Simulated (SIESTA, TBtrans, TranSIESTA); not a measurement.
# Transport through Si chain with one bond drawn out by 0.5 Å, part 2 of 5

Aim: the current through Si chain with one bond drawn out by 0.5 Å as the bias grows, with the potential solved under bias. The current runs along the third cell vector; the first and last atoms are layers of the leads.

SIESTA 5.4.2, TranSIESTA 5.4.2 and TBtrans 5.4.2; PBE, numerical atomic orbitals (DZP), PseudoDojo norm-conserving files converted to PSML; Green functions with half-infinite leads (the session's first sound run).

So far. Step 2 (The electrode): SIESTA lists orbital radii in bohr. The longest on the lead's atoms, 6.84 bohr, is 3.62 Å, so two such orbitals overlap up to 7.24 Å; the nearest atoms of layers two apart are 11.00 Å apart. The projectors of the pseudopotentials let the Hamiltonian reach a little farther than the overlap. Step 3 (The junction at zero bias): The open region is not held to a fixed charge; it ends 0.0054 electron under neutrality, which is small.

## (4) T(E) at 0 V

This step: PBE, numerical atomic orbitals (DZP), PseudoDojo norm-conserving files converted to PSML; open system by non-equilibrium Green functions (TBtrans 5.4.2).

With the Hamiltonian fixed, the transmission follows on an energy grid along the real axis; no further self-consistency is needed.

Contents of TBT.fdf:

```
TS.Voltage 0 eV
%block TBT.k
  1 0 0 0.0
  0 1 0 0.0
  0 0 1 0.0
%endblock TBT.k
%block TBT.Contour.line
  from -2.0125 eV to 2.0125 eV
  delta 0.025 eV
  method mid-rule
%endblock TBT.Contour.line
TBT.T.Bulk true
TBT.DOS.Gf true
TBT.T.Eig 3
TBT.Elecs.Eta 0.0001 eV
TBT.DOS.A true
TBT.Current.Orb true
%include DEV.fdf
```

Launch:

```
OMP_NUM_THREADS=1 mpirun -n 2 tbtrans TBT.fdf > main.tbt0.out
```

Log:

```text
[set-up: chosen lines alone; mixer, timer, moment and ruler lines and repeats of a warning are left out throughout]
                           *  WELCOME TO TBtrans  *
reinit: Reading from file TBT.fdf
reinit: System Label: DEV
tbt: Number of transport k-points = 1
tbt: Electronic temperature (reference)             =  300.0000 K
tbt: No applied bias
tbt:           >> Electrodes <<
tbt: >> Left
tbt:   Chemical shift                               =    0.000000 eV
tbt:   Electronic temperature                       =  300.000000 K
tbt:   Electrode self-energy imaginary Eta          =  0.1000E-03 eV
tbt: >> Right
tbt:   Chemical shift                               =    0.000000 eV
tbt:   Electronic temperature                       =  300.000000 K
tbt:   Electrode self-energy imaginary Eta          =  0.1000E-03 eV
ts:              >> TBtrans contour <<
 Left principal cell is perfect!
 Right principal cell is perfect!
Region (4): [A]-device
  [ 5 -- 8 ]
  [ 1 -- 4 ]
  [ 5 -- 7 ]
  [ 9 -- 12 ]
  [ 6 -- 8 ]
Region (2): [TRI] device region
tbt: [memory] sum of electrode and sparse: 625.641 kB
tbt: Estimated file size of DEV.TBT.nc: 1.677 MB
[...]
Currents (ensure entire Fermi function window):
Left -> Right, V [V] / I [A]:  0.00000     V /  0.00000     A
Left -> Right, V [V] / P [W]:  0.00000     V /  0.00000     W
```

The job ended after 1.9 s (2 MPI ranks of Arm Neoverse V1, shared host; peak memory 0.18 GiB).

Numbers from this step:

```yaml
transmission_at_the_fermi_level: 2.092
open_channels_of_the_lead: 2.999
conductance: 2.090 G₀
thermopower: -0.8191 μV/K
```

One spin; set to 0 where a lead has no channel. Transmission against energy, zero at the Fermi level:

energy (eV), transmission and a bar:
```
   -2.000       0.00 
   -1.900       0.00 
   -1.800       0.00 
   -1.700       0.00 
   -1.600       0.00 
   -1.500       0.00 
   -1.400       0.00 
   -1.300       0.02 
   -1.200       0.14 ##
   -1.100       0.29 ####
   -1.000       0.47 #######
   -0.900       0.82 ###########
   -0.800       1.17 ################
   -0.700       1.43 ####################
   -0.600       1.63 #######################
   -0.500       1.78 #########################
   -0.400       1.89 ##########################
   -0.300       1.97 ###########################
   -0.200       2.02 ############################
   -0.100       2.06 #############################
    0.000       2.09 #############################
    0.100       2.11 #############################
    0.200       2.12 #############################
    0.300       2.13 #############################
    0.400       2.13 ##############################
    0.500       2.13 ##############################
    0.600       2.13 ##############################
    0.700       2.13 ##############################
    0.800       2.13 ##############################
    0.900       2.13 #############################
    1.000       2.13 #############################
    1.100       2.13 #############################
    1.200       2.13 #############################
    1.300       2.13 #############################
    1.400       2.13 ##############################
    1.500       2.14 ##############################
    1.600       2.14 ##############################
    1.700       2.15 ##############################
    1.800       2.15 ##############################
    1.900       2.16 ##############################
    2.000       2.17 ##############################
```

Mulliken DOS an atom, one spin over height of the atomic layer and energy from the Fermi level.

log10 of the mean of each cell in states/eV. Values, 12 rows by 4 columns:
```
-0.6 -0.5 -0.5 -0.6
-0.6 -0.5 -0.5 -0.6
-0.7 -0.4 -0.4 -0.7
-0.7 -0.4 -0.4 -0.7
-0.7 -0.3 -0.3 -0.7
-0.6 -0.3 -0.3 -0.6
-0.4 -0.2 -0.2 -0.4
-0.3 -0.1 -0.1 -0.3
-0.1 -0.1 -0.1 -0.1
-0.2 -0.4 -0.4 -0.2
-3.9 -4.2 -4.2 -3.9
-4.3 -4.9 -4.9 -4.3
```
Columns: height of the atomic layer (Å) from 9.9 to 17 (not evenly spaced); rows upwards: energy from the Fermi level (eV) from -2 to 2.

One spin. Table of open channels of the lead by energy, zero at the Fermi level:

energy (eV), open channels of the lead and a bar:
```
   -1.400       0.00 
   -1.200       2.00 ####################
   -1.000       2.00 ####################
   -0.800       3.00 ##############################
   -0.600       3.00 ##############################
   -0.400       3.00 ##############################
   -0.200       3.00 ##############################
    0.000       3.00 ##############################
    0.200       3.00 ##############################
    0.400       3.00 ##############################
    0.600       3.00 ##############################
    0.800       3.00 ##############################
    1.000       3.00 ##############################
    1.200       3.00 ##############################
    1.400       3.00 ##############################
    1.600       3.00 ##############################
    1.800       3.00 ##############################
    2.000       3.00 ##############################
```

One spin; device region. The density of states, device by energy, zero at the Fermi level; read off at these points:

energy (eV), density of states, device (states/eV) and a bar:
```
    -1.50       0.00 
    -1.40       0.00 
    -1.30       0.99 ##########
    -1.20       2.15 #####################
    -1.10       2.61 #########################
    -1.00       2.89 ############################
    -0.90       3.11 ##############################
    -0.88       3.12 ##############################
    -0.80       3.08 ##############################
    -0.70       2.93 ############################
    -0.60       2.73 ##########################
    -0.50       2.53 ########################
    -0.40       2.34 ######################
    -0.30       2.16 #####################
    -0.20       2.01 ###################
    -0.10       1.87 ##################
     0.00       1.76 #################
     0.10       1.66 ################
     0.20       1.57 ###############
     0.30       1.49 ##############
     0.40       1.43 ##############
     0.50       1.37 #############
     0.60       1.33 #############
     0.70       1.29 ############
     0.80       1.25 ############
     0.90       1.23 ############
     1.00       1.21 ############
     1.10       1.19 ###########
     1.20       1.18 ###########
     1.30       1.17 ###########
     1.40       1.16 ###########
     1.50       1.16 ###########
     1.60       1.16 ###########
     1.70       1.16 ###########
     1.80       1.16 ###########
     1.90       1.17 ###########
     2.00       1.17 ###########
```

Table of eigenchannel transmission by energy, zero at the Fermi level:

```
energy (eV)  channel 1  channel 2  channel 3
     -1.400     4.1e-8    7.7e-10    7.7e-10
     -1.300     0.0121     0.0121     2.2e-7
     -1.200     0.0675     0.0675     2.8e-5
     -1.100      0.144      0.144     3.4e-7
     -1.000      0.237      0.237     2.9e-7
     -0.900      0.336      0.336      0.144
     -0.800      0.430      0.430      0.305
     -0.700      0.512      0.512      0.404
     -0.600      0.579      0.579      0.469
     -0.500      0.629      0.629      0.517
     -0.400      0.666      0.666      0.552
     -0.300      0.692      0.692      0.580
     -0.200      0.710      0.710      0.603
     -0.100      0.721      0.721      0.621
      0.000      0.727      0.727      0.637
      0.100      0.730      0.730      0.650
      0.200      0.730      0.730      0.662
      0.300      0.729      0.729      0.672
      0.400      0.726      0.726      0.680
      0.500      0.723      0.723      0.688
      0.600      0.719      0.719      0.695
      0.700      0.715      0.715      0.702
      0.800      0.711      0.711      0.708
      0.900      0.713      0.708      0.708
      1.000      0.718      0.705      0.705
      1.100      0.723      0.702      0.702
      1.200      0.728      0.700      0.700
      1.300      0.732      0.699      0.699
      1.400      0.736      0.698      0.698
      1.500      0.740      0.698      0.698
      1.600      0.743      0.698      0.698
      1.700      0.747      0.699      0.699
      1.800      0.750      0.701      0.701
      1.900      0.753      0.703      0.703
      2.000      0.757      0.705      0.705
```

The conductance is 2.09 G0. The largest eigenchannels at the Fermi level pass 0.73, 0.73 and 0.64. By hand: With G0 = 2e²/h = 77.48 µS, G = 2.09 × 77.48 µS = 162 µS, a resistance of 6.17 kΩ. Mott's formula S = −(π²k²T/3e) d ln T/dE has the factor 7.33 µV/K × eV at 300 K; T(−0.05 eV) = 2.079 and T(+0.05 eV) = 2.102 give a slope of 0.110 per eV and S ≈ -0.807 µV/K, against -0.819 from the full integral. The shot noise follows from the channels: F = ΣT(1 − T)/ΣT = 0.628 / 2.09 = 0.30.

## (5) Self-consistent junction under bias, case first run, bias 0.1 V

This step: PBE, numerical atomic orbitals (DZP), PseudoDojo norm-conserving files converted to PSML; open system by non-equilibrium Green functions (TranSIESTA 5.4.2).

The lower lead's level is set to +0.05 eV and the upper one's to -0.05 eV. The run starts from the density of the voltage before, since a large jump in bias often fails to converge.

Contents of DEV.fdf:

```
SystemLabel DEV
NumberOfAtoms 12
NumberOfSpecies 1
%block ChemicalSpeciesLabel
  1 14 Si
%endblock ChemicalSpeciesLabel
LatticeConstant 1.0 Ang
%block LatticeVectors
  9.000000 0.000000 0.000000
  0.000000 9.000000 0.000000
  0.000000 0.000000 26.900000
%endblock LatticeVectors
AtomicCoordinatesFormat Ang
%block AtomicCoordinatesAndAtomicSpecies
  4.500000 4.500000 1.100000 1
  4.500000 4.500000 3.300000 1
  4.500000 4.500000 5.500000 1
  4.500000 4.500000 7.700000 1
  4.500000 4.500000 9.900000 1
  4.500000 4.500000 12.100000 1
  4.500000 4.500000 14.800000 1
  4.500000 4.500000 17.000000 1
  4.500000 4.500000 19.200000 1
  4.500000 4.500000 21.400000 1
  4.500000 4.500000 23.600000 1
  4.500000 4.500000 25.800000 1
%endblock AtomicCoordinatesAndAtomicSpecies
XC.Functional GGA
XC.Authors PBE
PAO.BasisSize DZP
PAO.EnergyShift 0.01 Ry
PAO.SplitNorm 0.15
Mesh.Cutoff 250 Ry
ElectronicTemperature 300 K
Spin non-polarized
MaxSCFIterations 120
SCF.MustConverge true
SCF.DM.Tolerance 0.002
SCF.H.Tolerance 0.03 eV
TS.SCF.DM.Tolerance 0.0001
TS.SCF.H.Tolerance 3.675e-04 Ry
SCF.Mixer.Method Pulay
SCF.Mixer.Weight 0.1
SCF.Mixer.History 4
WriteMullikenPop 1
%block kgrid.MonkhorstPack
  1 0 0 0.0
  0 1 0 0.0
  0 0 6 0.0
%endblock kgrid.MonkhorstPack
%block TS.Elecs
  Left
  Right
%endblock TS.Elecs
%block TS.Elec.Left
  HS ELEC.TSHS
  DM-init bulk
  chemical-potential Left
  semi-inf-direction -A3
  electrode-position 1
  bulk true
  Eta 0.0001 eV
  Out-of-core true
  tbt.Out-of-core false
%endblock TS.Elec.Left
%block TS.Elec.Right
  HS ELEC.TSHS
  DM-init bulk
  chemical-potential Right
  semi-inf-direction +A3
  electrode-position end -1
  bulk true
  Eta 0.0001 eV
  Out-of-core true
  tbt.Out-of-core false
%endblock TS.Elec.Right
%block TS.ChemPots
  Left
  Right
%endblock TS.ChemPots
%block TS.ChemPot.Left
  mu V/2
  contour.eq
    begin
      C-Left
      T-Left
    end
%endblock TS.ChemPot.Left
%block TS.Contour.C-Left
  part circle
  from -30.0 eV + V/2 to -10 kT + V/2
  points 25
  method g-legendre
%endblock TS.Contour.C-Left
%block TS.Contour.T-Left
  part tail
  from prev to inf
  points 10
  method g-fermi
%endblock TS.Contour.T-Left
%block TS.ChemPot.Right
  mu -V/2
  contour.eq
    begin
      C-Right
      T-Right
    end
%endblock TS.ChemPot.Right
%block TS.Contour.C-Right
  part circle
  from -30.0 eV - V/2 to -10 kT - V/2
  points 25
  method g-legendre
%endblock TS.Contour.C-Right
%block TS.Contour.T-Right
  part tail
  from prev to inf
  points 10
  method g-fermi
%endblock TS.Contour.T-Right
TS.Elecs.Neglect.Principal true
TS.Contours.Eq.Pole 2.5 eV
%block TS.Contours.nEq
  neq
%endblock TS.Contours.nEq
%block TS.Contour.nEq.neq
  part line
  from -|V|/2 - 5 kT to |V|/2 + 5 kT
  delta 0.02 eV
  method mid-rule
%endblock TS.Contour.nEq.neq
SaveElectrostaticPotential true
DM.UseSaveDM true
SolutionMethod transiesta
TS.Voltage 0.1 eV
TS.SCF.dQ.Converge false
TS.Contours.nEq.Eta 0.005 eV
```

Launch:

```
OMP_NUM_THREADS=1 mpirun -n 2 siesta DEV.fdf > main.scf0.1.out
```

Log:

```text
[set-up: chosen lines alone; mixer, timer, moment and ruler lines and repeats of a warning are left out throughout]
                           *  WELCOME TO SIESTA  *
reinit: Reading from file DEV.fdf
reinit: System Label: DEV
# WARNING: This information might be incomplete!
siesta: System type = chain
initatomlists: Number of atoms, orbitals, and projectors:     12   156   216
redata: Spin configuration                          = none
redata: Mesh Cutoff                                 =   250.0000 Ry
redata: Max. number of SCF Iter                     =      120
Total number of electrons:    48.000000
siesta: k-grid: Number of k-points = 4
ts: Voltage                                         =    0.1000 Volts
ts: Electronic temperature                          =  300.000000 K
ts: Solution method                                 =    BTD
ts:           >> Electrodes <<
ts: >> Left
ts:   Semi-infinite direction for electrode         = negative wrt. E3
ts:   Chemical shift                                =    0.050000 eV
ts:   Electronic temperature                        =  300.000000 K
ts:   Bulk H, S in electrode region                 =    T
ts: >> Right
ts:   Semi-infinite direction for electrode         = positive wrt. E3
ts:   Chemical shift                                =   -0.050000 eV
ts:   Electronic temperature                        =  300.000000 K
ts:   Bulk H, S in electrode region                 =    T
ts:            >> Residual contour <<
ts:    Number of poles                              =   16
ts:    Number of poles                              =   16
ts:          >> Equilibrium contour <<
ts:         >> non-Equilibrium contour <<
 Left principal cell is perfect!
 Right principal cell is perfect!
Attempting to read DM, EDM from TSDE file... Succeeded...
                     *  WELCOME TO TRANSIESTA  *
InitMesh: MESH = 90 x 90 x 256 = 2073600
InitMesh: Mesh cutoff (required, used) =   250.000   250.310 Ry
[...]
transiesta: Charge distribution, target =     48.00000
Total charge                  [Q]  :     47.99478
Device                        [D]  :     14.66135
Left                          [E1] :    14.63676
Left                 / device [C1] :     1.34834
Right                         [E2] :    14.63676
Right                / device [C2] :     1.34834
Other                         [O]  :      1.36324
Excess charge                [dQ]  : -5.21518E-03
ts-q:         D        E1        C1        E2        C2         dQ
ts-q:    14.656    14.637     1.359    14.637     1.333 -0.155E-01
[...]
iscf     Eharris(eV)        E_KS(eV)     FreeEng(eV)     dDmax    Ef(eV) dHmax(eV)
ts-scf:    1    -1786.566837    -1786.694361    -1786.694361  0.028553 -4.764534  0.466718
ts-q:    14.679    14.637     1.333    14.637     1.368  0.163E-01
ts-scf:    2    -1787.129987    -1786.945006    -1786.945006  0.041059 -4.764534  0.587494
ts-q:    14.655    14.637     1.346    14.637     1.349 -0.132E-01
ts-scf:    3    -1786.520515    -1786.745346    -1786.745346  0.021569 -4.764534  0.068738
ts-q:    14.663    14.637     1.346    14.637     1.350 -0.364E-02
ts-scf:    4    -1786.880765    -1786.812841    -1786.812841  0.001307 -4.764534  0.029270
ts-q:    14.661    14.637     1.344    14.637     1.352 -0.673E-02
ts-scf:    5    -1786.755318    -1786.784212    -1786.784212  0.003132 -4.764534  0.011086
ts-q:    14.661    14.637     1.344    14.637     1.352 -0.560E-02
ts-scf:    6    -1786.811789    -1786.797963    -1786.797963  0.000824 -4.764534  0.003977
ts-q:    14.661    14.637     1.344    14.637     1.352 -0.554E-02
ts-scf:    7    -1786.796471    -1786.797218    -1786.797218  0.000082 -4.764534  0.001639
SCF Convergence by DM+H criterion
max |DM_out - DM_in|         :     0.0000821166
max |H_out - H_in|      (eV) :     0.0016385096
     Q(TS) - Q(dev)          :    -0.0055354451
SCF cycle converged after 7 iterations
[...]
siesta: E_KS(eV) =            -1352.5801
[...]
Max    0.875166    constrained
[...]
Max    0.875166    constrained
[...]
transiesta: Charge distribution, target =     48.00000
Total charge                  [Q]  :     47.99446
Device                        [D]  :     14.66149
Left                          [E1] :    14.63676
Left                 / device [C1] :     1.34398
Right                         [E2] :    14.63676
Right                / device [C2] :     1.35224
Other                         [O]  :      1.36324
Excess charge                [dQ]  : -5.53545E-03
[...]
siesta: Final energy (eV):
siesta:  Band Struct. =    -417.041305
siesta:       Kinetic =     466.620342
siesta:       Hartree =     966.943629
siesta:         Edftu =       0.000000
siesta:       Eso     =       0.000000
siesta:    Ext. field =       0.000000
siesta:         Exch. =    -423.417730
siesta:         Corr. =     -53.253736
siesta:     Bulk bias =       0.000000
siesta:   Exch.-corr. =    -476.671466
siesta:  Ion-electron =   -2328.104346
siesta:       Ion-ion =      18.631743
siesta:       Ekinion =       0.000000
siesta: D3 dispersion =       0.000000
siesta:         Total =   -1352.580098
ts:         E-dN  =       0.001557
ts:     Band Stru =    -152.077531
ts:       Kinetic =     162.358843
ts:      Ion-elec =   -2458.059968
ts:         Total =   -1786.797218
siesta:         Fermi =      -4.764534
siesta: Atomic forces (eV/Ang):
siesta:      1    0.000000    0.000000   -0.057608
siesta:      2   -0.000000   -0.000000    0.012669
siesta:      3   -0.000000   -0.000000    0.009922
siesta:      4   -0.000000    0.000000    0.028893
siesta:      5    0.000000    0.000000   -0.006723
siesta:      6    0.000000   -0.000000    0.799087
siesta:      7   -0.000000   -0.000000   -0.875166
siesta:      8   -0.000000   -0.000000   -0.034113
siesta:      9    0.000000    0.000000    0.188469
siesta:     10    0.000000   -0.000000   -0.015883
siesta:     11    0.000000    0.000000   -0.003795
siesta:     12   -0.000000    0.000000   -0.064645
siesta: ----------------------------------------
siesta:    Tot    0.000000   -0.000000   -0.018892
[...]
WARNING: BASIS_ENTHALPY and BASIS_HARRIS_ENTHALPY files are deprecated. They will be removed in future releases.
[...]
Mulliken Atomic Populations:
Atom #   charge [q] valence [e]  Species
     1    -0.000000    4.000000  Si
     2    -0.000000    4.000000  Si
     3     0.000174    3.999826  Si
     4     0.009458    3.990542  Si
     5    -0.003095    4.003095  Si
     6    -0.006568    4.006568  Si
     7    -0.000524    4.000524  Si
     8     0.000590    3.999410  Si
     9     0.005352    3.994648  Si
    10     0.000150    3.999850  Si
    11    -0.000001    4.000001  Si
    12     0.000000    4.000000  Si
--------------------
 Total     0.005535
[...]
dhscf: Vacuum level (max, mean) =    0.006668   -0.059676 eV
[...]
Job completed
Job completed
```

Wall time 13 s (2 MPI ranks); peak memory 0.57 GiB.

This step gave:

- excess charge of the open region: -0.00554 e

Electrostatic, mean over the points within 1.5 Å of the atoms' projections. Table of potential energy less that at 0 V, bias 0.1 V by z:

```csv
z (Å),"potential energy less that at 0 V, bias 0.1 V (eV)"
0.0,0.0500
0.5,0.0488
1.0,0.0477
1.5,0.0465
2.0,0.0453
2.5,0.0442
3.0,0.0431
3.5,0.0421
4.0,0.0411
4.5,0.0403
5.0,0.0397
5.5,0.0394
6.0,0.0397
6.5,0.0409
7.0,0.0438
7.5,0.0485
8.0,0.0522
8.5,0.0469
9.0,0.0292
9.5,0.00882
10.0,0.00352
10.5,0.0143
11.0,0.0232
11.5,0.0236
12.0,0.0222
12.5,0.0204
13.0,0.0121
13.5,-0.00329
14.0,-0.0175
14.5,-0.0236
15.0,-0.0243
15.5,-0.0252
16.0,-0.0232
16.5,-0.0131
17.0,-0.00473
17.5,-0.0141
18.0,-0.0348
18.5,-0.0499
19.0,-0.0525
19.5,-0.0480
20.0,-0.0437
20.5,-0.0413
21.0,-0.0402
21.5,-0.0401
22.0,-0.0404
22.5,-0.0410
23.0,-0.0418
23.5,-0.0428
24.0,-0.0438
24.5,-0.0449
25.0,-0.0460
25.5,-0.0471
26.0,-0.0483
26.5,-0.0494
```

The open region is not held to a fixed charge; it ends 0.0055 electron under neutrality, which is small. Over a third of the bias falls in the electrode layers or within 2 Å of them; a longer scattering region was not tried.

(Part 2 of 5 ends here.)

[Logs are printed without paths, hosts, clocks, repeated set-up lines and the standing remarks that a program may print on its own settings, such as how far it seeks lower states.]

[Hosts, paths, dates, database ids (printed as entryN), source tags and the programs' standing remarks are cut or masked in the printed files.]

[The hand estimate by Mott's formula is printed only where it lies within 25 % of the full integral.]
